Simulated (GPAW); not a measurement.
# Work function of CrSi2P4 monolayer at several levels, part 2 of 2

Wanted: work functions and dipole of CrSi2P4 monolayer, with the cost of each level.

GPAW 26.7.0; GPAW, PAW setups; layer in a repeated cell with vacuum, relaxation of atoms and in-plane cell (the session's first sound run).

So far, upper work function (eV): step 3 (the slab's potential, PBE, GPAW) 5.20; step 5 (RPBE) 5.12; step 6 (GPAW, PAW setups) 5.42; step 7 (revPBE) 5.12; step 8 (LDA) 5.43.

## 9. Real-space grid: mode = "fd"

Level of this step: GPAW, PAW setups; slab in vacuum (GPAW).

A real-space grid is a second complete basis, so it checks the plane-wave result.

run.py reads:

```python
import json
import numpy as np
from ase import Atoms
from gpaw import GPAW

slab = Atoms(
    ['P', 'Si', 'P', 'Cr', 'P', 'Si', 'P'],
    positions=[
        [-0.00000, -0.00000, 7.00000],
        [-0.00000, 1.97099, 8.06028],
        [-0.00000, 1.97099, 10.33256],
        [-0.00000, -0.00000, 11.65094],
        [-0.00000, 1.97099, 12.96932],
        [-0.00000, 1.97099, 15.24160],
        [0.00000, 0.00000, 16.30188]],
    cell=[[3.41385, -0.0, 0.0], [-1.70693, 2.95649, 0.0], [0.0, 0.0, 23.3019]],
    pbc=[True, True, False])

slab.calc = GPAW(mode='fd', h=0.18, xc='PBE', kpts={'size': (9, 9, 1), 'gamma': True},
                 occupations={'name': 'fermi-dirac', 'width': 0.05}, nbands='200%',
                 convergence={'density': 1e-05}, maxiter=200,
                 poissonsolver={'dipolelayer': 'xy'},
                 symmetry={'tolerance': 1e-3}, txt='slab.txt')
result = {}
energy = slab.get_potential_energy()
fermi = slab.calc.get_fermi_level()
v = slab.calc.get_electrostatic_potential().mean((0, 1)) - fermi
n = slab.calc.get_pseudo_density().mean((0, 1))
L = slab.cell[2, 2]
z = np.arange(len(v)) * L / len(v)
low, high = slab.positions[:, 2].min(), slab.positions[:, 2].max()
below, above = np.interp([low - 4.8, high + 4.8], z, v)
slopes = [np.interp(x, z, np.gradient(v, z)) for x in (low - 4.8, high + 4.8)]
eps = np.array([[slab.calc.get_eigenvalues(k, s) for k in range(len(slab.calc.get_ibz_k_points()))]
                for s in range(slab.calc.get_number_of_spins())]) - fermi
top, bottom = eps[eps < 0].max(), eps[eps > 0].min()
dipole = slab.get_dipole_moment()[2]
print(f'energy {energy:.4f} eV, Fermi level {fermi:.4f} eV, dipole {dipole:.5f} e A')
print(f'potential 4.8 A off the faces, from the Fermi level: lower {below:.4f} eV, upper {above:.4f} eV')
print(f'slope of the potential there: lower {slopes[0]:.5f}, upper {slopes[1]:.5f} eV/A')
print(f'nearest levels on the mesh: {top:.4f} and {bottom:.4f} eV')
print('magnetic moment', round(slab.get_magnetic_moment(), 3))
result.update(energy=energy, fermi=fermi, dipole=dipole, below=below, above=above, slopes=slopes, edges=[top, bottom],
              z=z.tolist(), v=v.tolist(), n=n.tolist(), positions=slab.positions.tolist(),
              forces=slab.get_forces(apply_constraint=False).tolist(), moments=slab.get_magnetic_moments().tolist())
json.dump(result, open('result.json', 'w'))
```

The run is started by

```console
$ OMP_NUM_THREADS=1 OPENBLAS_NUM_THREADS=1 python run.py
```

The program printed:

```text
energy -43.0909 eV, Fermi level -5.2042 eV, dipole -0.00041 e A
potential 4.8 A off the faces, from the Fermi level: lower 5.2010 eV, upper 5.2074 eV
slope of the potential there: lower -0.00012, upper 0.00012 eV/A
nearest levels on the mesh: -0.1907 and 0.1563 eV
magnetic moment 0.0
```

Wall time 4.8 min (1 thread of Intel Xeon Platinum 8488C (Sapphire Rapids), shared host); peak memory 0.55 GiB.

Numbers from this step:

| Property | Result |
| --- | --- |
| dipole along the normal | -4.15e-4 e·Å |
| levels nearest the Fermi level on the mesh | -0.1907, 0.1563 eV from the Fermi level |
| upper work function | 5.207 eV |
| lower work function | 5.201 eV |

Electrostatic potential energy of an electron (without an applied field's), less the Fermi level, planar mean against z:

z (Å), electrostatic potential energy of an electron (without an applied field's), less the Fermi level, planar mean (eV) and a bar from the least value:
```
      0.0        5.2 ##############################
      0.5        5.2 ##############################
      1.0        5.2 ##############################
      1.5        5.2 ##############################
      2.0        5.2 ##############################
      2.5        5.2 ##############################
      3.0        5.2 ##############################
      3.5        5.2 ##############################
      4.0        5.2 ##############################
      4.5        5.2 ##############################
      5.0        5.1 ##############################
      5.5        4.6 #############################
      6.0        2.7 ##########################
      6.5       -4.4 ################
      7.0      -15.0 
      7.5      -11.1 ######
      8.0      -13.2 ###
      8.5       -6.3 #############
      9.0        0.6 #######################
      9.5        0.5 #######################
     10.0       -8.0 ##########
     10.5      -12.2 ####
     11.0       -6.1 #############
     11.5      -11.6 #####
     12.0       -8.9 #########
     12.5       -7.3 ###########
     13.0      -13.3 ##
     13.5       -3.6 #################
     14.0        1.4 ########################
     14.5       -1.3 ####################
     15.0      -10.2 #######
     15.5      -12.1 ####
     16.0      -12.9 ###
     16.5      -12.0 ####
     17.0       -0.6 #####################
     17.5        3.8 ############################
     18.0        4.9 ##############################
     18.5        5.1 ##############################
     19.0        5.2 ##############################
     19.5        5.2 ##############################
     20.0        5.2 ##############################
     20.5        5.2 ##############################
     21.0        5.2 ##############################
     21.5        5.2 ##############################
     22.0        5.2 ##############################
     22.5        5.2 ##############################
     23.0        5.2 ##############################
```

The upper face's work function is 5.207 eV, against 5.205 eV in the first plane-wave PBE run at this geometry.

## 10. Atomic orbitals: mode = "lcao"

Atom-centred orbitals end a few angstrom from the surface, which tests how much the density's tail matters.

Changes to run.py since step 9:

```diff
@@ -18,4 +18,4 @@
 
-slab.calc = GPAW(mode='fd', h=0.18, xc='PBE', kpts={'size': (9, 9, 1), 'gamma': True},
-                 occupations={'name': 'fermi-dirac', 'width': 0.05}, nbands='200%',
+slab.calc = GPAW(mode='lcao', basis='dzp', h=0.18, xc='PBE', kpts={'size': (9, 9, 1), 'gamma': True},
+                 occupations={'name': 'fermi-dirac', 'width': 0.05}, nbands='120%',
                  convergence={'density': 1e-05}, maxiter=200,
```

The program printed:

```text
energy -41.7297 eV, Fermi level -4.9977 eV, dipole -0.00041 e A
potential 4.8 A off the faces, from the Fermi level: lower 4.9946 eV, upper 5.0009 eV
slope of the potential there: lower 0.00000, upper 0.00000 eV/A
nearest levels on the mesh: -0.1743 and 0.1462 eV
magnetic moment 0.0
```

It took 2 min on 1 thread; peak memory 0.3 GiB.

Numbers from this step:

* levels nearest the Fermi level on the mesh: -0.1743, 0.1462 eV from the Fermi level
* upper work function: 5.001 eV
* lower work function: 4.995 eV

The upper face's work function is 5.001 eV, against 5.205 eV in the first plane-wave PBE run at this geometry.

## 11. All levels side by side

Times are for 1 thread of Intel Xeon Platinum 8488C (Sapphire Rapids), shared host. The runs compared:

```csv
no.,run,upper work function (eV),lower work function (eV),time,memory (GiB)
1,pw,5.205,5.198,38 s,0.21
2,vdW DF2,5.552,5.546,49 s,0.36
3,RPBE,5.118,5.112,35 s,0.21
4,optPBE vdW,5.420,5.414,49 s,0.36
5,revPBE,5.116,5.109,34 s,0.22
6,LDA,5.427,5.421,42 s,0.22
7,fd,5.207,5.201,4.8 min,0.55
8,lcao,5.001,4.995,2 min,0.3
```

## 12. Side by side

Results and costs are gathered.

This step: comparison of work functions, dipole and cost (GPAW 26.7.0).

Ladder, by row:

```csv
step,code,"work function, upper (eV)","work function, lower (eV)",dipole (e Å),wall time (s),peak memory (GiB),threads
pw,GPAW,5.205,5.198,-2.86e-4,38.3,0.21,1
vdW-DF2,GPAW,5.552,5.546,-2.88e-4,49.03,0.36,1
RPBE,GPAW,5.118,5.112,-2.87e-4,35.32,0.21,1
optPBE-vdW,GPAW,5.42,5.414,-2.87e-4,48.52,0.36,1
revPBE,GPAW,5.116,5.109,-2.86e-4,33.77,0.22,1
LDA,GPAW,5.427,5.421,-2.85e-4,41.85,0.22,1
fd,GPAW,5.207,5.201,-4.15e-4,287.5,0.55,1
lcao,GPAW,5.001,4.995,-4.15e-4,121.3,0.3,1
```

## 13. A changed run

One more run, with changed settings.

This step: GPAW, PAW setups; slab in vacuum (GPAW 26.7.0).

Changes to run.py since step 10:

```diff
@@ -3,3 +3,4 @@
 from ase import Atoms
-from gpaw import GPAW
+from gpaw import GPAW, PW
+from gpaw.external import ConstantElectricField
 
@@ -18,6 +19,7 @@
 
-slab.calc = GPAW(mode='lcao', basis='dzp', h=0.18, xc='PBE', kpts={'size': (9, 9, 1), 'gamma': True},
-                 occupations={'name': 'fermi-dirac', 'width': 0.05}, nbands='120%',
-                 convergence={'density': 1e-05}, maxiter=200,
+slab.calc = GPAW(mode=PW(400), xc='PBE', kpts={'size': (9, 9, 1), 'gamma': True},
+                 occupations={'name': 'fermi-dirac', 'width': 0.05}, nbands='200%',
+                 convergence={'density': 1e-05}, maxiter=50,
                  poissonsolver={'dipolelayer': 'xy'},
+                 external=ConstantElectricField(1.5, [0, 0, 1]),
                  symmetry={'tolerance': 1e-3}, txt='slab.txt')
```

The program printed:

```text
energy -43.7342 eV, Fermi level 0.5548 eV, dipole 1.02989 e A
potential 4.8 A off the faces, from the Fermi level: lower 15.1953 eV, upper -3.0111 eV
slope of the potential there: lower -0.28010, upper 0.00877 eV/A
nearest levels on the mesh: -0.0123 and 0.1777 eV
magnetic moment 0.0
```

The job ended after 2.3 min (1 thread; peak memory 0.35 GiB).

The run finished. A setting was moved off its sound value on purpose, so it serves as a test and not as the result.

The fault put into the input: a field far too strong (field = 1.5).

The two runs compared:

```csv
quantity,this run,sound run,difference
dipole along the normal (e·Å),1.0299,-2.865e-4,1.03
```

The two runs differ clearly in the dipole along the normal: 1.03 e·Å against -2.9e-4 e·Å.

## 14. Summary of results

| Item | Value |
| --- | --- |
| work function, upper and lower face | 5.205 and 5.198 eV |
| dipole along the normal | -2.9e-4 e Å |

What this shows: With plane waves and PBE the work function is 5.20 eV on the upper face and 5.20 eV on the lower. Over the sound runs of the table the upper face's work function spans 5.001 (lcao) to 5.552 eV (vdW-DF2). Atomic orbitals miss the plane-wave value by -0.20 eV, since they describe the tail of the density in the vacuum poorly. The small printed dipole stands for a step of 5.1 meV from the lower to the upper face, and the probes find 6.3 meV; values this small are near the numerical noise of both. The runs had no spin polarisation, so a magnetic state, which thin layers of d-metal atoms can have, wasn't tested. The layer's cell and atoms come from the relaxation; spin-orbit coupling and temperature are left out.

[Logs are printed without paths, hosts, clocks, repeated set-up lines and the standing remarks that a program may print on its own settings, such as how far it seeks lower states.]

[Hosts, paths, dates, database ids (printed as entryN), source tags and the programs' standing remarks are cut or masked in the printed files.]
